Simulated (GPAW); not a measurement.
# honeycomb SbBi monolayer: work function by functional and basis, part 2 of 2

How far do functional and basis move the work function of honeycomb SbBi monolayer? Where a layer proves gapped, the work function hangs on where the smearing puts the Fermi level, and the band edges take its place.

GPAW 26.7.0; GPAW, PAW setups; layer in a repeated cell with vacuum, relaxation of atoms and in-plane cell (the session's first sound run).

So far, upper work function (eV): step 3 (plane waves, PBE) 4.29; step 5 (OptPBE vdW: xc = "optPBE-vdW", GPAW, PAW setups, GPAW) 4.48; step 6 (self-consistent run: xc = "vdW-DF2", GPAW, PAW setups, GPAW) 4.61; step 7 (self-consistent run: xc = "revPBE") 4.19; step 8 (self-consistent run: xc = "RPBE") 4.19.

**9. Real-space grid: mode = "fd"**

Level of this step: GPAW, PAW setups; slab in vacuum (GPAW).

A real-space grid is a second complete basis, so it checks the plane-wave result.

The input, run.py:

```python
import json
import numpy as np
from ase import Atoms
from gpaw import GPAW

slab = Atoms(
    ['Bi', 'Sb'],
    positions=[
        [2.11578, 1.22155, 7.00000],
        [0.00000, 2.44310, 8.68020]],
    cell=[[4.23156, 0.0, 0.0], [-2.11578, 3.66465, 0.0], [0.0, 0.0, 15.6802]],
    pbc=[True, True, False])

slab.calc = GPAW(mode='fd', h=0.18, xc='PBE', kpts={'size': (9, 9, 1), 'gamma': True},
                 occupations={'name': 'fermi-dirac', 'width': 0.05}, nbands='160%',
                 convergence={'density': 1e-05}, maxiter=200,
                 poissonsolver={'dipolelayer': 'xy'},
                 symmetry={'tolerance': 1e-3}, txt='slab.txt')
result = {}
energy = slab.get_potential_energy()
fermi = slab.calc.get_fermi_level()
v = slab.calc.get_electrostatic_potential().mean((0, 1)) - fermi
n = slab.calc.get_pseudo_density().mean((0, 1))
L = slab.cell[2, 2]
z = np.arange(len(v)) * L / len(v)
low, high = slab.positions[:, 2].min(), slab.positions[:, 2].max()
below, above = np.interp([low - 4.8, high + 4.8], z, v)
slopes = [np.interp(x, z, np.gradient(v, z)) for x in (low - 4.8, high + 4.8)]
eps = np.array([[slab.calc.get_eigenvalues(k, s) for k in range(len(slab.calc.get_ibz_k_points()))]
                for s in range(slab.calc.get_number_of_spins())]) - fermi
top, bottom = eps[eps < 0].max(), eps[eps > 0].min()
dipole = slab.get_dipole_moment()[2]
print(f'energy {energy:.4f} eV, Fermi level {fermi:.4f} eV, dipole {dipole:.5f} e A')
print(f'potential 4.8 A off the faces, from the Fermi level: lower {below:.4f} eV, upper {above:.4f} eV')
print(f'slope of the potential there: lower {slopes[0]:.5f}, upper {slopes[1]:.5f} eV/A')
print(f'nearest levels on the mesh: {top:.4f} and {bottom:.4f} eV')
print('magnetic moment', round(slab.get_magnetic_moment(), 3))
result.update(energy=energy, fermi=fermi, dipole=dipole, below=below, above=above, slopes=slopes, edges=[top, bottom],
              z=z.tolist(), v=v.tolist(), n=n.tolist(), positions=slab.positions.tolist(),
              forces=slab.get_forces(apply_constraint=False).tolist(), moments=slab.get_magnetic_moments().tolist())
json.dump(result, open('result.json', 'w'))
```

Started as:

```sh
$ OMP_NUM_THREADS=1 OPENBLAS_NUM_THREADS=1 python run.py
```

What it wrote:

```text
energy -8.9333 eV, Fermi level -4.0172 eV, dipole -0.04775 e A
potential 4.8 A off the faces, from the Fermi level: lower 3.7393 eV, upper 4.2946 eV
slope of the potential there: lower -0.00070, upper 0.00043 eV/A
nearest levels on the mesh: -0.5139 and 0.4941 eV
magnetic moment 0.0
```

Run time: 76 s. Hardware: 1 thread of Arm Neoverse V1, shared host; peak memory 0.45 GiB.

This step gave:

```
dipole along the normal                    : -0.04775 e·Å
levels nearest the Fermi level on the mesh : -0.5139, 0.4941 eV from the Fermi level
upper work function                        : 4.295 eV
lower work function                        : 3.739 eV
upper ionisation energy                    : 4.808 eV
```

The highest filled level lies 0.514 eV under the Fermi level, so the ionisation energy from the upper face is 4.295 + 0.514 = 4.808 eV, against 4.807 eV in the base run.

**10. Atomic orbitals: mode = "lcao"**

Atom-centred orbitals end a few angstrom from the surface, which tests how much the density's tail matters.

run.py: that of step 9 with these lines changed.

```diff
@@ -13,4 +13,4 @@
 
-slab.calc = GPAW(mode='fd', h=0.18, xc='PBE', kpts={'size': (9, 9, 1), 'gamma': True},
-                 occupations={'name': 'fermi-dirac', 'width': 0.05}, nbands='160%',
+slab.calc = GPAW(mode='lcao', basis='dzp', h=0.18, xc='PBE', kpts={'size': (9, 9, 1), 'gamma': True},
+                 occupations={'name': 'fermi-dirac', 'width': 0.05}, nbands='120%',
                  convergence={'density': 1e-05}, maxiter=200,
```

What it wrote:

```text
energy -7.4030 eV, Fermi level -3.7472 eV, dipole -0.05335 e A
potential 4.8 A off the faces, from the Fermi level: lower 3.4369 eV, upper 4.0575 eV
slope of the potential there: lower 0.00000, upper 0.00000 eV/A
nearest levels on the mesh: -0.5638 and 0.5426 eV
magnetic moment 0.0
```

It took 16 s on 1 thread; peak memory 0.26 GiB.

This step gave:

```
dipole along the normal                    : -0.05335 e·Å
levels nearest the Fermi level on the mesh : -0.5638, 0.5426 eV from the Fermi level
upper work function                        : 4.057 eV
lower work function                        : 3.437 eV
upper ionisation energy                    : 4.621 eV
```

The electrostatic potential energy of an electron (without an applied field's), less the Fermi level, planar mean by z:

z (Å), electrostatic potential energy of an electron (without an applied field's), less the Fermi level, planar mean (eV) and a bar from the least value:
```
        0        3.7 #############################
        1        3.4 #############################
        2        3.4 #############################
        3        3.4 #############################
        4        3.4 #############################
        5        3.3 #############################
        6        0.5 ########################
        7      -14.3 
        8       -5.3 ###############
        9       -9.0 #########
       10        2.9 ############################
       11        4.0 ##############################
       12        4.1 ##############################
       13        4.1 ##############################
       14        4.1 ##############################
       15        4.1 ##############################
```

The highest filled level lies 0.564 eV under the Fermi level, so the ionisation energy from the upper face is 4.057 + 0.564 = 4.621 eV, against 4.807 eV in the base run.

**11. All levels side by side**

Times are for 1 thread of Arm Neoverse V1, shared host. The runs compared:

```
no.         run  upper ionisation energy (eV)  time  memory (GiB)
  1          pw                         4.807  21 s           0.2
  2         LDA                         5.038  20 s          0.19
  3  optPBE vdW                         4.986  29 s          0.35
  4     vdW DF2                         5.092  29 s          0.35
  5      revPBE                         4.722  21 s           0.2
  6        RPBE                         4.724  21 s           0.2
  7          fd                         4.808  76 s          0.45
  8        lcao                         4.621  16 s          0.26
```

**12. Side by side**

Results and costs are gathered.

This step: comparison of work functions, dipole and cost (GPAW 26.7.0).

Ladder, by row:

| step | code | work function, upper (eV) | work function, lower (eV) | dipole (e Å) | wall time (s) | peak memory (GiB) | threads |
| --- | --- | --- | --- | --- | --- | --- | --- |
| pw | GPAW | 4.295 | 3.739 | -0.04779 | 20.72 | 0.2 | 1 |
| LDA | GPAW | 4.561 | 4.056 | -0.04344 | 19.52 | 0.19 | 1 |
| optPBE-vdW | GPAW | 4.483 | 3.957 | -0.04519 | 29.47 | 0.35 | 1 |
| vdW-DF2 | GPAW | 4.609 | 4.131 | -0.04112 | 28.56 | 0.35 | 1 |
| revPBE | GPAW | 4.187 | 3.607 | -0.04986 | 20.84 | 0.2 | 1 |
| RPBE | GPAW | 4.189 | 3.603 | -0.05028 | 20.72 | 0.2 | 1 |
| fd | GPAW | 4.295 | 3.739 | -0.04775 | 76.34 | 0.45 | 1 |
| lcao | GPAW | 4.057 | 3.437 | -0.05335 | 16.02 | 0.26 | 1 |

**13. A changed run**

One more run, with changed settings.

This step: GPAW, PAW setups; slab in vacuum (GPAW 26.7.0).

run.py: that of step 10 with these lines changed.

```diff
@@ -3,3 +3,3 @@
 from ase import Atoms
-from gpaw import GPAW
+from gpaw import GPAW, PW
 
@@ -13,5 +13,5 @@
 
-slab.calc = GPAW(mode='lcao', basis='dzp', h=0.18, xc='PBE', kpts={'size': (9, 9, 1), 'gamma': True},
-                 occupations={'name': 'fermi-dirac', 'width': 0.05}, nbands='120%',
-                 convergence={'density': 1e-05}, maxiter=200,
+slab.calc = GPAW(mode=PW(100), xc='PBE', kpts={'size': (9, 9, 1), 'gamma': True},
+                 occupations={'name': 'fermi-dirac', 'width': 0.05}, nbands='160%',
+                 convergence={'density': 1e-05}, maxiter=50,
                  poissonsolver={'dipolelayer': 'xy'},
```

What it wrote:

```text
energy 132.1091 eV, Fermi level -3.3064 eV, dipole -0.21655 e A
potential 4.8 A off the faces, from the Fermi level: lower 5.6650 eV, upper 8.2236 eV
slope of the potential there: lower -0.20875, upper 0.23099 eV/A
nearest levels on the mesh: -0.6143 and 0.5759 eV
magnetic moment 0.0
```

Wall time 5 s (1 thread); peak memory 0.12 GiB.

The run finished. A setting was moved off its sound value on purpose, so it serves as a test and not as the result.

The fault put into the input: a cutoff far too low (ecut = 100).

Side by side:

| quantity | this run | sound run | difference |
| --- | --- | --- | --- |
| dipole along the normal (e·Å) | -0.21655 | -0.047785 | -0.169 |

One result that differs is the dipole along the normal, -0.217 e·Å against -0.0478 e·Å.

**14. Results**

| Quantity | Value |
| --- | --- |
| work function, upper and lower face (Fermi level placed in the gap by the smearing) | 4.295 and 3.739 eV |
| ionisation energy from the upper face (highest filled level on the mesh) | 4.81 eV |
| electron affinity from the upper face (lowest empty Kohn-Sham level on the mesh) | 3.80 eV |
| dipole along the normal | -0.0478 e Å |

With plane waves and PBE the ionisation energy from the upper face is 4.81 eV and the Kohn-Sham electron affinity 3.80 eV. The two faces differ by 0.56 eV, the step that the slab's dipole makes (e p/(ε0 A) gives 0.56 eV), so the dipole layer is needed. The levels nearest the Fermi level on the mesh lie 1.00 eV apart, so the slab is gapped there: the smearing puts the Fermi level inside the gap, and from either face the ionisation energy is the work function plus 0.51 eV. Both are Kohn-Sham levels on the mesh, and semilocal gaps are too small, so the affinity tends to come out too large and the ionisation energy too small. Work functions of a gapped slab move with the place of the Fermi level in the gap; over the runs without a planted fault the highest filled level on the mesh lies 4.62 (lcao) to 5.09 eV (vdW-DF2) under the upper vacuum level. With elements this heavy, spin-orbit coupling can move band edges by tenths of an eV. The relaxation of atoms and cell ran in a fully periodic cell without the dipole layer, so the atoms of this polar layer felt a small spurious field. The layer's cell and atoms come from the relaxation; spin-orbit coupling and temperature are left out.

[Logs are printed without paths, hosts, clocks, repeated set-up lines and the standing remarks that a program may print on its own settings, such as how far it seeks lower states.]

[Hosts, paths, dates, database ids (printed as entryN), source tags and the programs' standing remarks are cut or masked in the printed files.]
